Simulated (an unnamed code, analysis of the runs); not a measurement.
# Scatterers in a linear Au chain, part 5 of 5

Wanted: T(E), conductance and thermopower of the chain with each of a few defects.

unnamed code; DFT RPBE, plane waves, PAW; relaxation of a chain's period (the session's first sound run).

So far, conductance of the junction (G₀): step 5 (transmission, 13 atoms, spin collinear, defect one Au replaced by Cr) 0.645; step 8 (the open system, 14 atoms, spin none, defect S placed at the side, top site) 0.0949.

### Step 9. Landauer integrals, 14 atoms (continued)

T(E) held rigid; rough near sharp steps of T(E). Table of thermopower at 300 K by shift of the leads' level:

shift of the leads' level (eV), thermopower at 300 K (μV/K) and a bar from the least value:
```
    -1.65        -14 #####
    -1.55        -20 #####
    -1.40         -2 #######
    -1.30         22 ##########
    -1.20         18 #########
    -1.10        -46 ##
    -0.95          5 ########
    -0.85         25 ##########
    -0.75         22 ##########
    -0.65         -1 #######
    -0.50         16 #########
    -0.40         26 ##########
    -0.30         27 ##########
    -0.15        -14 #####
    -0.05        106 ####################
     0.05         30 ###########
     0.15         10 ########
     0.30          3 ########
     0.40         -1 #######
     0.50         -4 #######
     0.65         -8 ######
     0.75        -11 ######
     0.85        -14 #####
     0.95        -20 #####
     1.10        -59 
     1.20         -7 ######
     1.30        190 ##############################
     1.40        -32 ###
     1.55        -22 ####
     1.65        -17 #####
```

The two levels move by half the bias each and T(E) is held rigid. Current from the zero-bias T(E) against bias:

| bias (V) | current from the zero-bias T(E) (μA) |
| --- | --- |
| 0.000 | 0 |
| 0.100 | 0.839 |
| 0.200 | 2.18 |
| 0.300 | 3.98 |
| 0.400 | 5.59 |
| 0.500 | 7.03 |
| 0.600 | 8.58 |
| 0.700 | 10.4 |
| 0.800 | 12.6 |
| 0.900 | 15.2 |
| 1.000 | 18.1 |
| 1.100 | 21.4 |
| 1.200 | 24.9 |
| 1.300 | 28.5 |
| 1.400 | 32.0 |
| 1.500 | 35.8 |
| 1.600 | 40.2 |
| 1.700 | 45.2 |
| 1.800 | 51.0 |
| 1.900 | 58.2 |
| 2.000 | 65.7 |

The thermopower is 76.2 μV/K. The Lorenz ratio is 1.55, where the Wiedemann-Franz law gives 1. Moving the level by up to 0.1 eV either way gives 15 to 106 μV/K.

### Step 10. The same system on other settings

This step: DFT RPBE, plane waves, PAW; transmission of a junction in a chain; changed: output.transmission.temperature = 0.5, scf.max_iter = 60 (unnamed code).

System of this step: linear Au chain, one Au replaced by Cr. The cell holds 13 atoms: 12 Au and 1 Cr. Its edges and angles: a = 7.500 Å, b = 7.500 Å, c = 34.123 Å, α = 90.0°, β = 90.0°, γ = 90.0°. Regions: held atoms, 7 atoms (7 Au); free atoms, 6 atoms (5 Au and 1 Cr). Vacuum lies along a and b. The structure's axis is c.

The input of the transmission run (one Au replaced by Cr) is made doubtful on purpose. The ELF is not written this time.

File input.yaml:

```yaml
crystal:
  lattice:
    - [7.5, 0.0, 0.0]
    - [0.0, 7.5, 0.0]
    - [0.0, 0.0, 34.1231156374]
  atoms:
    - { symbol: Au, position: [0.5, 0.5, 1.0e-10] }
    - { symbol: Au, position: [0.5, 0.5, 0.0768013461] }
    - { symbol: Au, position: [0.5, 0.5, 0.1536026916] }
    - { symbol: Au, position: [0.5, 0.5, 0.2304040371] }
    - { symbol: Au, position: [0.5, 0.5, 0.3077087741] }
    - { symbol: Au, position: [0.5, 0.5, 0.3866146082] }
    - { symbol: Cr, position: [0.5, 0.5, 0.4607597414], spin: 3.72 }
    - { symbol: Au, position: [0.5, 0.5, 0.5348874537] }
    - { symbol: Au, position: [0.5, 0.5, 0.613833988] }
    - { symbol: Au, position: [0.5, 0.5, 0.691057339] }
    - { symbol: Au, position: [0.5, 0.5, 0.7695959626] }
    - { symbol: Au, position: [0.5, 0.5, 0.8463973081] }
    - { symbol: Au, position: [0.5, 0.5, 0.9231986541] }
magnetization:
  spin_polarized: true
kpoints:
  mp_grid: { grid: [1, 1, 4] }
scf:
  occupations: { method: fermi_dirac, width: 0.05 }
  max_iter: 60
hamiltonian:
  xc: rpbe
output:
  transmission:
    e_range: [-2, 2]
    de: 0.035
    kmesh: [1, 1]
    reduced_basis: true
    leads: [[12, 0]]
    temperature: 0.5
  dos: { projected: true, e_range: [-4, 3] }
  write_potential: true
  write_density: true
  volumetric_format: npy
```

The run is started by

```console
$ dft run input.yaml --threads 4 --pin off --max-ram 8192MiB --backend cpu --events-out ev --progress --plain --runs-dir out
```

The log of the run:

```text
Error: invalid value for `output.transmission.temperature`: must be finite and ≥ 1.2; got 0.5 K
```

It took 0.2 s on 4 threads of Intel Xeon Platinum 8259CL at 2.50GHz (Skylake/Cascade Lake), shared host; peak memory 0.11 GiB.

The input was rejected at the start.

The program's message: “Error: invalid value for `output.transmission.temperature`: must be finite and ≥ 1.2; got 0.5 K”

The change that led to it: output.transmission.temperature = 0.5.

### Step 11. Summary of results

- conductance of the perfect wire: 1.19 G₀
- conductance, one Au replaced by Cr: 0.645 G₀
- thermopower, one Au replaced by Cr: 9.72 μV/K
- spin polarisation of T at the Fermi level, one Au replaced by Cr: 20.2 %
- conductance, S placed at the side, top site: 0.0949 G₀ (one error term of 97 %, so a rough value at best)
- thermopower, S placed at the side, top site: 76.2 μV/K (rough, as the conductance is)

In words: The lowest conductance comes with S placed at the side, top site (0.0949 G₀) and the highest with one Au replaced by Cr (0.645 G₀). With one Au replaced by Cr, 52 % of the conductance of that run's own lead (1.25 G₀) is left. With S placed at the side, top site, 7 % of the conductance of that run's own lead (1.40 G₀) is left, but 8 % of the perfect wire's own run (1.19 G₀): the two leads differ, so the share is not well defined. A plain interpolation of the computed T(E) gives 0.0974 G₀ for that run; the program's 0.0949 G₀ comes from its own average, which also places band edges between the computed energies. Transport is coherent and elastic here: the atoms are frozen, so scattering by vibrations plays no part. In 1 junction run the lead taken from the cell conducts 1.40 G₀ against 1.19 G₀ for the perfect chain's own run, a sign of another magnetic state or a shifted level there. With S placed at the side, top site several atoms of the wire itself moved far in the relaxation, so the changed stretch between the held leads may scatter as well as the defect. Adsorbates are named by the site where they were placed; the distances after each relaxation show where they ended. The free region is short: held atoms still bear up to 0.8 eV/Å after a relaxation, and in that cell it isn't centred on the defect. Spin-orbit coupling is left out, which matters for the bands of heavy atoms. No search over magnetic orders was made; another may lie lower. In 1 run the program finds the step of the lead's Hamiltonian too large, so longer leads may change the transmission. One term of the program's error estimate for a conductance, of a junction or of the perfect wire, reaches 97 % in this session. The adsorbed S moved by 1.6 Å in the relaxation, so the site named is where it was put. A cell with an odd number of electrons ran without spin; a level of the scatterer near the Fermi level could split if spin were allowed. The program marked the mesh across the current as unconverged: one point across may be too few, as where atoms come near their images or a face has no vacuum. Conductances of a perfect chain off the multiples of half a G0 come from band edges within the thermal window; the square box also splits pairs of bands that an isolated chain keeps degenerate, which moves such edges. The lead's cell of one atom keeps the chain straight and evenly spaced; a zigzag or dimerised form may lie lower.

[Logs are printed without paths, hosts, clocks, repeated set-up lines and the standing remarks that a program may print on its own settings, such as how far it seeks lower states.]

[Hosts, paths, dates, database ids (printed as entryN), source tags and the programs' standing remarks are cut or masked in the printed files.]
